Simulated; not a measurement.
# Rb on Co(0001): change of the work function, part 2 of 4

How does one ordered layer of Rb (fcc site) change the work function of Co(0001), and what dipole does each adsorbate carry?

Plane-wave DFT, PBE, built-in PAW.

So far, work function, upper face (eV): step 2 (the clean slab) 4.93.

## 3. The covered slab

System of this step: Rb/Co(0001). The cell holds 17 atoms: 16 Co and 1 Rb. Cell: a = 5.020 Å, b = 5.020 Å, c = 27.360 Å, α = 90.0°, β = 90.0°, γ = 60.0°. Vacuum lies along c.

The clean slab as it ended is repeated in the plane and the adsorbate is set on one face; the cell's size fixes the coverage, and the k-mesh shrinks with it to keep the sampling density about even. Adsorbate and upper layers relax, since the dipole depends on the height.

Contents of input.yaml:

```yaml
crystal:
  lattice:
    - [5.02, 0.0, 0.0]
    - [2.51, 4.347447527, 0.0]
    - [0.0, 0.0, 27.3599789109]
  atoms:
    - { symbol: Co, position: [0.3333333333, 0.3333333333, 0.328947622], spin: 1.81 }
    - { symbol: Co, position: [0.0, 0.0, 0.4033486296], spin: 1.75 }
    - { symbol: Co, position: [0.3333333333, 0.3333333333, 0.4781506991], spin: 1.73 }
    - { symbol: Co, position: [0.0, 0.0, 0.5492882311], spin: 1.78 }
    - { symbol: Co, position: [0.3333333333, 0.8333333333, 0.328947622], spin: 1.81 }
    - { symbol: Co, position: [0.0, 0.5, 0.4033486296], spin: 1.75 }
    - { symbol: Co, position: [0.3333333333, 0.8333333333, 0.4781506991], spin: 1.73 }
    - { symbol: Co, position: [0.0, 0.5, 0.5492882311], spin: 1.78 }
    - { symbol: Co, position: [0.8333333333, 0.3333333333, 0.328947622], spin: 1.81 }
    - { symbol: Co, position: [0.5, 0.0, 0.4033486296], spin: 1.75 }
    - { symbol: Co, position: [0.8333333333, 0.3333333333, 0.4781506991], spin: 1.73 }
    - { symbol: Co, position: [0.5, 0.0, 0.5492882311], spin: 1.78 }
    - { symbol: Co, position: [0.8333333333, 0.8333333333, 0.328947622], spin: 1.81 }
    - { symbol: Co, position: [0.5, 0.5, 0.4033486296], spin: 1.75 }
    - { symbol: Co, position: [0.8333333333, 0.8333333333, 0.4781506991], spin: 1.73 }
    - { symbol: Co, position: [0.5, 0.5, 0.5492882311], spin: 1.78 }
    - { symbol: Rb, position: [0.1666666667, 0.1666666667, 0.671052378] }
magnetization:
  spin_polarized: true
kpoints:
  mp_grid: { grid: [7, 7, 1] }
hamiltonian:
  xc: pbe
scf:
  occupations: { method: fermi_dirac, width: 0.1 }
  convergence: { dr2_threshold: 1.0e-08 }
efield:
  axis: 3
  dipole_correction: true
  ramp_position: 0.97
  ramp_width: 0.06
relax:
  f_tol: 0.02
  max_steps: 60
  constraints: [{ sites: [0, 1, 4, 5, 8, 9, 12, 13] }]
output:
  bader: true
  dos: { projected: true, e_range: [-8, 4] }
  write_potential: true
  write_density: true
  volumetric_format: npy
  elf: true
```

The run is started by

```
dft run input.yaml --threads 4 --pin off --max-ram 12288MiB --backend cpu --events-out ev --progress --plain --runs-dir out
```

Numbers of over 12 decimals in the logs are rounded to 6 here.

Output:

```text
[...]
Crystal: 17 atoms, lattice volume = 597.109 Å³
Basis set: ecut = 420 eV, 11749 PW (Γ), exchange–correlation on 72×72×384 points (8 copies of the dense FFT grid, shifted against one another)
Bands: 186, of which v1, the nominal top of the filled ones, is band 141 counted from 1 (140 counted from 0)
Symmetry: 6 space group operations
k-points: 8 of 49 (time reversal used)
[...]
Starting moments: Σ|m| = 28.28 μB on 16 of 17 sites
[...]
SCF iter   1: F=—  HF=-85275.279892 eV  |F-HF|=—  |Δ(HF+E_count)|=         —  Δρ=4.27e-2 (↑9.49e-3 ↓4.27e-2)  dr2=3.38e1  dr2_m=2.24e0  M=27.656 μB ∫|m|=28.632 μB  β_m=1.00  ethr=3.10e-3  p=0.000 e·Å  D=6.20e-6 V/Å  ΔV_dip=-0.00 eV  dr2_dipole=2.31e0  V_vac-E_F(+/−)=7.33/7.34 eV  ⟨swp⟩=9.4  Hψ=14592  notcnv=0  defer=198
[...]
SCF iter  19: F=-85280.978310 eV  HF=-85280.978310 eV  |F-HF|=2.02e-9  |Δ(HF+E_count)|=   5.60e-9  Δρ=5.54e-7 (↑2.38e-7 ↓5.54e-7)  dr2=3.70e-9  dr2_m=3.13e-10  M=27.005 μB ∫|m|=29.875 μB  ethr=1.38e-12  p=0.333 e·Å  D=1.01e-1 V/Å  ΔV_dip=-2.76 eV  dr2_dipole=5.32e-12  V_vac-E_F(+/−)=2.23/4.99 eV  ⟨swp⟩=15.5  Hψ=22975  notcnv=0
SCF 1 converged in 19 iterations: F = -85280.978310 eV  dr2 = 3.70e-9
[...]
relax step   1: F+E_penalty+E_count = -85280.97831047 eV  Δ(F+E_penalty+E_count) = +0.000e0 eV  max|allowed force component| = 3.706e-1 eV/Å  Δτ_max = 0.0000 Å  (19 SCF iters, accepted)
[...]
SCF iter  13: F=-85281.001485 eV  HF=-85281.001485 eV  |F-HF|=4.37e-11  |Δ(HF+E_count)|=   1.05e-9  Δρ=3.84e-7 (↑1.33e-7 ↓3.84e-7)  dr2=1.68e-9  dr2_m=2.22e-10  M=26.999 μB ∫|m|=29.871 μB  ethr=1.00e-12  p=0.337 e·Å  D=1.02e-1 V/Å  ΔV_dip=-2.79 eV  dr2_dipole=3.54e-14  V_vac-E_F(+/−)=2.20/4.99 eV  ⟨swp⟩=12.4  Hψ=18831  notcnv=0
SCF 2 converged in 13 iterations: F = -85281.001485 eV  dr2 = 1.68e-9
relax step   2: F+E_penalty+E_count = -85281.00148472 eV  Δ(F+E_penalty+E_count) = -2.317e-2 eV  max|allowed force component| = 3.250e-1 eV/Å  Δτ_max = 0.0615 Å  (13 SCF iters, accepted)
SCF iter   1: F=—  HF=-85281.052210 eV  |F-HF|=—  |Δ(HF+E_count)|=         —  Δρ=1.70e-3 (↑1.02e-3 ↓1.70e-3)  dr2=7.12e-2  dr2_m=7.31e-3  M=26.947 μB ∫|m|=29.831 μB  β_m=1.00  ethr=1.12e-4  p=0.337 e·Å  D=1.02e-1 V/Å  ΔV_dip=-2.79 eV  dr2_dipole=9.14e-4  V_vac-E_F(+/−)=2.21/5.00 eV  ⟨swp⟩=7.7  Hψ=8514  notcnv=0  defer=252
[...]
SCF iter  14: F=-85281.048233 eV  HF=-85281.048233 eV  |F-HF|=4.39e-9  |Δ(HF+E_count)|=   2.72e-9  Δρ=5.98e-7 (↑2.53e-7 ↓5.98e-7)  dr2=4.44e-9  dr2_m=2.59e-10  M=26.968 μB ∫|m|=29.848 μB  ethr=2.69e-12  p=0.351 e·Å  D=1.06e-1 V/Å  ΔV_dip=-2.91 eV  dr2_dipole=7.18e-11  V_vac-E_F(+/−)=2.08/4.99 eV  ⟨swp⟩=12.3  Hψ=18949  notcnv=0
SCF 3 converged in 14 iterations: F = -85281.048233 eV  dr2 = 4.44e-9
[...]
relax step   3: F+E_penalty+E_count = -85281.04823347 eV  Δ(F+E_penalty+E_count) = -4.675e-2 eV  max|allowed force component| = 9.253e-2 eV/Å  Δτ_max = 0.1958 Å  (14 SCF iters, accepted)
[...]
relax step   4: F+E_penalty+E_count = -85281.05131944 eV  Δ(F+E_penalty+E_count) = -3.086e-3 eV  max|allowed force component| = 4.465e-2 eV/Å  Δτ_max = 0.0969 Å  (13 SCF iters, accepted)
SCF iter   1: F=—  HF=-85281.051688 eV  |F-HF|=—  |Δ(HF+E_count)|=         —  Δρ=1.58e-4 (↑1.35e-4 ↓1.58e-4)  dr2=2.56e-4  dr2_m=8.67e-5  M=26.929 μB ∫|m|=29.804 μB  β_m=1.00  ethr=2.58e-6  p=0.358 e·Å  D=1.09e-1 V/Å  ΔV_dip=-2.97 eV  dr2_dipole=2.77e-5  V_vac-E_F(+/−)=2.02/4.99 eV  ⟨swp⟩=3.1  Hψ=5958  notcnv=0  defer=255
[...]
SCF iter  11: F=-85281.051889 eV  HF=-85281.051889 eV  |F-HF|=5.41e-9  |Δ(HF+E_count)|=  3.64e-10  Δρ=3.63e-7 (↑1.94e-7 ↓3.63e-7)  dr2=3.95e-9  dr2_m=9.91e-11  M=26.930 μB ∫|m|=29.806 μB  ethr=1.00e-12  p=0.356 e·Å  D=1.08e-1 V/Å  ΔV_dip=-2.95 eV  dr2_dipole=1.03e-9  V_vac-E_F(+/−)=2.04/4.99 eV  ⟨swp⟩=11.6  Hψ=19018  notcnv=0
SCF 5 converged in 11 iterations: F = -85281.051889 eV  dr2 = 3.95e-9
relax step   5: F+E_penalty+E_count = -85281.05188865 eV  Δ(F+E_penalty+E_count) = -5.692e-4 eV  max|allowed force component| = 5.300e-3 eV/Å  Δτ_max = 0.0238 Å  (11 SCF iters, accepted)
NSCF: frozen V_eff on 8 k-points
[...]
SCF converged after 11 iterations
Magnetization: 26.9302 μB (153.9651 up, 127.0349 down)
Absolute magnetization: 29.8155 μB (∫|ρ↑−ρ↓|, with the PAW one-centre terms)
[...]
Per-site moments (μB) at R_I (Å): [(1.806149, 1.030734), (1.743513, 1.030734), (1.723933, 1.000118), (1.734205, 0.999641), (1.806149, 1.030734), (1.743513, 1.030734), (1.723933, 1.000118), (1.734205, 0.999641), (1.806149, 1.030734), (1.743513, 1.030734), (1.723933, 1.000118), (1.734205, 0.999641), (1.807469, 1.030734), (1.741500, 1.030734), (1.722768, 0.999641), (1.770562, 1.011779), (-0.00483406, 1.378705)]
Free energy (F): -85281.051889 eV
[...]
Internal energy: -85280.500232 eV  (E = F + TS)
E sigma→0 (E₀):  -85280.776060 eV
Entropy (-TS):   -0.551657 eV (-32.450 meV/atom)
Fermi energy:    3.751771 eV
Dipole field:    D = 0.107957 V/Å  (p = 0.356239 e·Å, saw-weighted, corrected)
Work function:   Φ+ = 2.0382 eV   Φ− = 4.9919 eV
[...]
--- Forces (eV/Å), atoms counted from 1 ---
  atom   1  Co     0.00085702     0.00049480     0.49859140
  atom   2  Co     0.01639694     0.00946678    -0.49668709
  atom   3  Co     0.00005556     0.00003208    -0.00040532
  atom   4  Co    -0.00091524    -0.00052841    -0.00199687
  atom   5  Co     0.00000000    -0.00098960     0.49859140
  atom   6  Co    -0.00000000    -0.01893355    -0.49668709
  atom   7  Co    -0.00000000    -0.00006415    -0.00040532
  atom   8  Co     0.00000000     0.00105682    -0.00199687
  atom   9  Co    -0.00085702     0.00049480     0.49859140
  atom  10  Co    -0.01639694     0.00946678    -0.49668709
  atom  11  Co    -0.00005556     0.00003208    -0.00040532
  atom  12  Co     0.00091524    -0.00052841    -0.00199687
  atom  13  Co     0.00000000    -0.00000000     0.49730422
  atom  14  Co    -0.00000000     0.00000000    -0.50506806
  atom  15  Co    -0.00000000    -0.00000000     0.00141467
  atom  16  Co     0.00000000     0.00000000     0.00248699
  atom  17  Rb     0.00000000     0.00000000     0.00530033
  max |Σ_I F_I| component: 5.55e-5 eV/Å
--- Band table (eV; the first three rows and the last of 16) ---
  k-point 0 ↑: bands = [... 137 lower, 2.8319, 2.8319, 2.8335, 2.9819, 2.9819, 2.9856, 3.0486, 3.0486, ... 41 higher]
  k-point 1 ↑: bands = [... 137 lower, 2.7916, 2.7961, 2.8020, 2.8301, 2.8794, 2.8800, 2.8931, 2.9784, ... 41 higher]
  k-point 2 ↑: bands = [... 137 lower, 2.6255, 2.6761, 2.6934, 2.6944, 2.7132, 2.7175, 2.7218, 2.7686, ... 41 higher]
  k-point 7 ↓: bands = [... 137 lower, 4.4062, 4.4175, 4.4489, 4.5065, 4.5300, 4.5470, 4.6281, 4.6304, ... 41 higher]
--- Relaxed structure (5 steps of the walk, 5 accepted, 0 SCFs on fresh bases) ---
  F+E_penalty+E_count = -85281.05188865 eV   max|allowed force component| = 5.300e-3 eV/Å
  atoms:
    - { symbol: Co, position: [0.333333, 0.333333, 0.328947622] }
    - { symbol: Co, position: [2.66671216701714e-17, 2.66671216701714e-17, 0.4033486296] }
    - { symbol: Co, position: [0.333804, 0.333804, 0.478206] }
    - { symbol: Co, position: [-0.00109262, -0.00109262, 0.549065] }
    - { symbol: Co, position: [0.333333, 0.833333, 0.328947622] }
    - { symbol: Co, position: [5.551115123125783e-17, 0.5, 0.4033486296] }
    - { symbol: Co, position: [0.333804, 0.832393, 0.478206] }
    - { symbol: Co, position: [-0.00109262, 0.502185, 0.549065] }
    - { symbol: Co, position: [0.833333, 0.333333, 0.328947622] }
    - { symbol: Co, position: [0.500000, 2.66671216701714e-17, 0.4033486296] }
    - { symbol: Co, position: [0.832393, 0.333804, 0.478206] }
    - { symbol: Co, position: [0.502185, -0.00109262, 0.549065] }
    - { symbol: Co, position: [0.833333, 0.833333, 0.328947622] }
    - { symbol: Co, position: [0.5, 0.5, 0.4033486296] }
    - { symbol: Co, position: [0.833333, 0.833333, 0.477815] }
    - { symbol: Co, position: [0.5, 0.5, 0.550644] }
    - { symbol: Rb, position: [0.166667, 0.166667, 0.658978] }
--- Bader charges: 17 sites ---
  site symbol  charge [e]  shift [e]    m [muB]
     0     Co     -0.0201     0.0002     1.7317
     1     Co      0.0182     0.0002     1.6669
     2     Co      0.0209     0.0003     1.6499
     3     Co     -0.1446     0.0003     1.6599
     4     Co     -0.0201     0.0002     1.7317
     5     Co      0.0182     0.0002     1.6669
     6     Co      0.0209     0.0003     1.6499
     7     Co     -0.1446     0.0003     1.6599
     8     Co     -0.0201     0.0002     1.7317
     9     Co      0.0182     0.0002     1.6669
    10     Co      0.0209     0.0003     1.6499
    11     Co     -0.1446     0.0003     1.6599
    12     Co     -0.0201     0.0002     1.7333
    13     Co      0.0180     0.0002     1.6652
    14     Co      0.0165     0.0003     1.6487
    15     Co     -0.1459     0.0002     1.6948
    16     Rb      0.5084     0.0000     0.0634
  estimated error of the sums over rays = 3.3e-4 e
```

Run time: 7.7 min. Hardware: 4 threads of Arm Neoverse V2, shared host; peak memory 3.4 GiB; 29 min of CPU time.

The steps of the relaxation:

| step | energy less that of the first step (eV) | largest force component (eV/Å) |
| --- | --- | --- |
| 1 | 0.0000 | 0.3706 |
| 2 | -0.0232 | 0.3250 |
| 3 | -0.0699 | 0.0925 |
| 4 | -0.0730 | 0.0447 |
| 5 | -0.0736 | 0.0053 |

The run keeps the 6 symmetry operations that it works with, so distortions that break them were not tested.

The atoms that moved most (Å):

| atom | dx | dy | dz | length |
| --- | --- | --- | --- | --- |
| Rb17 | 0.000 | 0.000 | -0.330 | 0.330 |
| Co16 | 0.000 | 0.000 | 0.037 | 0.037 |
| Co8 | 0.000 | 0.010 | -0.006 | 0.011 |
| Co4 | -0.008 | -0.005 | -0.006 | 0.011 |
| Co12 | 0.008 | -0.005 | -0.006 | 0.011 |
| Co15 | 0.000 | 0.000 | -0.009 | 0.009 |

Final coordinates:

```cif
data_structure
_symmetry_space_group_name_H-M 'P 1'
_symmetry_Int_Tables_number 1
_cell_length_a 5.0200
_cell_length_b 5.0200
_cell_length_c 27.3600
_cell_angle_alpha 90.000
_cell_angle_beta 90.000
_cell_angle_gamma 60.000
_cell_volume 597.11
loop_
_atom_site_label
_atom_site_type_symbol
_atom_site_fract_x
_atom_site_fract_y
_atom_site_fract_z
_atom_site_occupancy
Co1 Co 0.33333 0.33333 0.32895 1
Co2 Co 0.00000 0.00000 0.40335 1
Co3 Co 0.33380 0.33380 0.47821 1
Co4 Co 0.99891 0.99891 0.54906 1
Co5 Co 0.33333 0.83333 0.32895 1
Co6 Co 0.00000 0.50000 0.40335 1
Co7 Co 0.33380 0.83239 0.47821 1
Co8 Co 0.99891 0.50219 0.54906 1
Co9 Co 0.83333 0.33333 0.32895 1
Co10 Co 0.50000 0.00000 0.40335 1
Co11 Co 0.83239 0.33380 0.47821 1
Co12 Co 0.50219 0.99891 0.54906 1
Co13 Co 0.83333 0.83333 0.32895 1
Co14 Co 0.50000 0.50000 0.40335 1
Co15 Co 0.83333 0.83333 0.47781 1
Co16 Co 0.50000 0.50000 0.55064 1
Rb17 Rb 0.16667 0.16667 0.65898 1
```

Numbers from this step:

```
energy at zero smearing        : -85280.7761 eV
total moment                   : 26.93 μB
work function, upper face      : 2.038 eV
work function, lower face      : 4.992 eV
dipole along the normal        : 0.3562 e·Å
step between the vacuum levels : -2.954 eV
```

Running mean over 2.03561 Å of the planar mean; the ramp of the sawtooth is left out. Table of electron's electrostatic potential energy less the Fermi level by z:

| z (Å) | electron's electrostatic potential energy less the Fermi level (eV) |
| --- | --- |
| 4 | 4.99 |
| 5 | 4.99 |
| 6 | 4.93 |
| 7 | 4.21 |
| 8 | -3.45 |
| 9 | -10.3 |
| 10 | -10.5 |
| 11 | -10.6 |
| 12 | -10.5 |
| 13 | -10.6 |
| 14 | -11.5 |
| 15 | -10.4 |
| 16 | -4.50 |
| 17 | -0.671 |
| 18 | -4.04 |
| 19 | -2.09 |
| 20 | 1.17 |
| 21 | 1.78 |
| 22 | 1.97 |
| 23 | 2.02 |
| 24 | 2.03 |

The density of states has structure finer than the step of the table below, so its rows give means over 0.25 eV, whole bins alone (the curve runs from -8 to 1.98 eV). Peaks (eV: height): total -2.110: 61.1, -1.590: 49.1, -1.290: 52.6, -1.050: 65.1, -0.870: 72.1, -0.780: 74.4, 1.110: 48.4; up -2.860: 34.9, -2.560: 34.2, -2.440: 37.4, -2.110: 42.6, -1.620: 33.3, -1.050: 44.3, -0.870: 40.3; down -0.900: 42.6, -0.780: 43.0, -0.330: 37.2, 0.870: 39.9, 0.930: 33.2, 1.050: 43.1, 1.110: 44.7.

The density of states by energy, zero at the Fermi level; means over each step; values in states/eV a cell:

| energy (eV) | total | up | down |
| --- | --- | --- | --- |
| -7.75 | 0.879 | 0.445 | 0.434 |
| -7.50 | 0.952 | 0.483 | 0.469 |
| -7.25 | 1.11 | 0.581 | 0.529 |
| -7.00 | 2.13 | 1.09 | 1.04 |
| -6.75 | 2.00 | 1.03 | 0.968 |
| -6.50 | 1.91 | 1.00 | 0.909 |
| -6.25 | 2.88 | 1.60 | 1.29 |
| -6.00 | 1.39 | 0.552 | 0.833 |
| -5.75 | 2.15 | 1.58 | 0.567 |
| -5.50 | 4.62 | 2.59 | 2.03 |
| -5.25 | 3.57 | 1.74 | 1.83 |
| -5.00 | 7.61 | 6.06 | 1.56 |
| -4.75 | 9.69 | 8.34 | 1.35 |
| -4.50 | 14.9 | 11.4 | 3.54 |
| -4.25 | 18.1 | 15.2 | 2.91 |
| -4.00 | 16.1 | 10.2 | 5.83 |
| -3.75 | 19.6 | 14.7 | 4.94 |
| -3.50 | 25.2 | 17.8 | 7.35 |
| -3.25 | 17.5 | 8.75 | 8.73 |
| -3.00 | 27.7 | 17.8 | 9.89 |
| -2.75 | 30.3 | 21.2 | 9.08 |
| -2.50 | 40.4 | 30.7 | 9.69 |
| -2.25 | 41.8 | 24.3 | 17.5 |
| -2.00 | 28.7 | 20.0 | 8.71 |
| -1.75 | 24.9 | 17.5 | 7.36 |
| -1.50 | 39.0 | 22.4 | 16.6 |
| -1.25 | 41.3 | 22.0 | 19.2 |
| -1.00 | 51.2 | 26.3 | 24.9 |
| -0.75 | 50.3 | 24.0 | 26.3 |
| -0.50 | 20.6 | 4.08 | 16.5 |
| -0.25 | 19.4 | 2.60 | 16.8 |
| 0.00 | 11.9 | 3.28 | 8.65 |
| 0.25 | 20.6 | 3.18 | 17.4 |
| 0.50 | 22.0 | 3.87 | 18.2 |
| 0.75 | 23.7 | 2.36 | 21.3 |
| 1.00 | 35.8 | 3.64 | 32.2 |
| 1.25 | 17.8 | 3.12 | 14.7 |
| 1.50 | 10.1 | 3.38 | 6.71 |
| 1.75 | 7.39 | 2.97 | 4.42 |

Projected DOS per atom over height of the atomic layer and energy from the Fermi level. Layers: Co4 Co4 Co4 Co4 Rb from below.

Values in states/eV, 22 rows by 5 columns, each cell a mean:
```
0.33 0.27 0.27 0.33 0.30
0.84 1.04 1.08 0.88 0.38
1.58 1.73 1.69 1.51 0.61
1.48 0.95 0.94 1.39 0.75
0.94 0.84 0.76 0.89 0.39
1.63 1.47 1.50 1.55 0.31
3.18 2.95 3.18 3.25 0.22
2.82 2.23 1.97 2.61 0.33
1.73 1.42 1.32 1.66 0.21
2.90 2.32 2.24 2.86 0.05
1.99 1.86 1.88 2.14 0.04
1.18 1.52 1.53 1.19 0.02
1.15 1.38 1.35 1.18 0.01
0.80 1.19 1.24 0.83 0.01
0.52 0.95 1.07 0.66 0.02
0.28 0.49 0.57 0.34 0.02
0.21 0.28 0.30 0.24 0.02
0.08 0.13 0.13 0.09 0.00
0.11 0.17 0.17 0.12 0.01
0.10 0.16 0.16 0.11 0.01
0.03 0.10 0.10 0.04 0.00
0.02 0.08 0.09 0.03 0.00
```
Columns: height of the atomic layer (Å) from 9 to 18.0 (not evenly spaced); rows upwards: energy from the Fermi level (eV) from -7.96 to 1.95.

Projected DOS per atom, spin up over height of the atomic layer and energy from the Fermi level. Layers: Co4 Co4 Co4 Co4 Rb from below.

Values in states/eV, 22 rows by 5 columns, each cell a mean:
```
0.10 0.08 0.08 0.10 0.07
0.15 0.10 0.10 0.14 0.20
0.09 0.14 0.15 0.10 0.25
0.19 0.13 0.13 0.19 0.43
0.13 0.17 0.18 0.15 0.24
0.34 0.35 0.42 0.43 0.23
1.37 1.87 1.89 1.48 0.07
1.66 1.20 1.10 1.41 0.09
1.37 0.97 0.86 1.18 0.11
2.03 1.35 1.39 2.03 0.04
1.61 1.31 1.26 1.64 0.04
0.74 0.82 0.78 0.71 0.01
0.92 0.97 0.90 0.91 0.00
0.63 0.90 0.92 0.64 0.00
0.39 0.77 0.87 0.50 0.01
0.19 0.40 0.47 0.24 0.01
0.13 0.16 0.18 0.15 0.01
0.04 0.07 0.07 0.04 0.00
0.06 0.09 0.09 0.06 0.00
0.05 0.08 0.08 0.05 0.00
0.02 0.05 0.05 0.02 0.00
0.01 0.04 0.05 0.01 0.00
```
Columns: height of the atomic layer (Å) from 9 to 18.0 (not evenly spaced); rows upwards: energy from the Fermi level (eV) from -7.96 to 1.95.

Projected DOS per atom, spin down over height of the atomic layer and energy from the Fermi level. Layers: Co4 Co4 Co4 Co4 Rb from below.

Ten even steps from '0' (0.00 states/eV) to '9' (1.81 states/eV), each cell a mean:
```
11111
35540
88871
74461
43340
76560
96790
65461
22220
45440
22320
23420
12210
01110
01100
00000
00000
00000
00000
00000
00000
00000
```
Columns: height of the atomic layer (Å) from 9 to 18.0 (not evenly spaced); rows upwards: energy from the Fermi level (eV) from -7.96 to 1.95.

Site moment by atom:

| atom | site moment (μB) |
| --- | --- |
| Co1 | 1.81 |
| Co2 | 1.74 |
| Co3 | 1.72 |
| Co4 | 1.73 |
| Co5 | 1.81 |
| Co6 | 1.74 |
| Co7 | 1.72 |
| Co8 | 1.73 |
| Co9 | 1.81 |
| Co10 | 1.74 |
| Co11 | 1.72 |
| Co12 | 1.73 |
| Co13 | 1.81 |
| Co14 | 1.74 |
| Co15 | 1.72 |
| Co16 | 1.77 |
| Rb17 | 0.00 |

Spin density in the ca plane at fractional y = 0.000, with atoms of Co within 0.2 Å of it.

Ten even steps from '0' (0.0 e/Å³) to '9' (5.5 e/Å³), each cell a mean:
```
00000025200000000252000000000000000000000000
00000000000000000000000000000000000000000000
00000000000000000000000000000000000000000000
00000000000000000000000000000000000000000000
00000000000000000000000000000000000000000000
00000025200000000252000000000000000000000000
00000039400000000394000000000000000000000000
00000001100000000010000000000000000000000000
00000000000000000000000000000000000000000000
00000000000000000000000000000000000000000000
00000000000000000000000000000000000000000000
00000001100000000010000000000000000000000000
00000039400000000394000000000000000000000000
```
Columns run along c (16.0 Å, from fractional 0.31 to 0.90 of the cell), rows up along a (5.0 Å). Atoms in or near the plane, at fractional coordinates: Co at (0.40, 0.00), Co at (0.55, 0.00), Co at (0.40, 0.50), Co at (0.55, 0.50).

Electrostatic potential energy in the ca plane at fractional y = 0.000, with atoms of Co within 0.2 Å of it. With pseudopotentials it is smooth inside the atoms' cores, unlike the true potential.

Ten even steps from '0' (-54 eV) to '9' (7 eV), each cell a mean:
```
99999510058999995100599999999999999999999999
87889853589987898535899999999999999999999999
75579998999855799989999999999999999999999999
75579998999855799989999999999999999999999999
87889853589987898535899999999999999999999999
99999510058999995100599999999999999999999999
99999500048999995000489999999999999999999999
98899721269998997312699998888999999999999999
86689976799876899877999987557899999999999999
75579999999855799999999986347899999999999999
86689976799876899877999987557899999999999999
98899721269998997312699998888999999999999999
99999500048999995000489999999999999999999999
```
Columns run along c (16.0 Å, from fractional 0.31 to 0.90 of the cell; values clipped at the 3rd and 97th percentile), rows up along a (5.0 Å). Atoms in or near the plane, at fractional coordinates: Co at (0.40, 0.00), Co at (0.55, 0.00), Co at (0.40, 0.50), Co at (0.55, 0.50).

ELF of down spins in the ca plane at fractional y = 0.000, with atoms of Co within 0.2 Å of it. It is the smooth field of the valence electrons, not physical close to the nuclei.

Ten even steps from '0' (0.00) to '9' (0.97), each cell a mean:
```
43343169722433332697201100000000000000000000
21123123213211232232112210000000000000000000
12112322233111123222333321100000000000000000
12112322233111123222333321100000000000000000
21123123213211232232112210000000000000000000
43343169722433332697201100000000000000000000
54442289832443432898200002343100000000000000
32233146413322331464111026886410000000000000
11113211123111132111221158988630000000000000
12112333332111123334441168888731000000000000
11113211123111132111221158988630000000000000
32233146413322331464111026886410000000000000
54442289832443432898200002343100000000000000
```
Columns run along c (16.0 Å, from fractional 0.31 to 0.90 of the cell), rows up along a (5.0 Å). Atoms in or near the plane, at fractional coordinates: Co at (0.40, 0.00), Co at (0.55, 0.00), Co at (0.40, 0.50), Co at (0.55, 0.50).

The relaxation took 5 steps and lowered the energy by 0.074 eV; the largest force on the free atoms ends at 0.0053 eV/Å.

By hand: a sheet of dipoles makes a step −p/(ε₀A) in the electron's potential. With e/ε₀ = 180.95 V·Å, p = 0.3562 e·Å and A = 21.82 Å², that is −180.95 × (0.3562) / 21.82 = -2.954 eV, and the two vacuum levels of the run differ by -2.954 eV.

The covered face has 2.04 eV, -2.89 eV against the clean one; the bare back face has moved by +0.00 eV, a measure of how thin the slab is.

[end of part 2 of 4]

[Logs are printed without paths, hosts, clocks, repeated set-up lines and the standing remarks that a program may print on its own settings, such as how far it seeks lower states.]

[Hosts, paths, dates, database ids (printed as entryN), source tags and the programs' standing remarks are cut or masked in the printed files.]

[Maps of the electrostatic potential energy from the program leave out the sawtooth potential of an applied field or a dipole correction, so their vacuum need not be flat; planar profiles and work functions include it.]

[The density of states shown here was stored with 400 of the rows of the run's finer table, so its peaks can read low, often by over a quarter, or be missed, and its means over a window can be off by a tenth or more.]
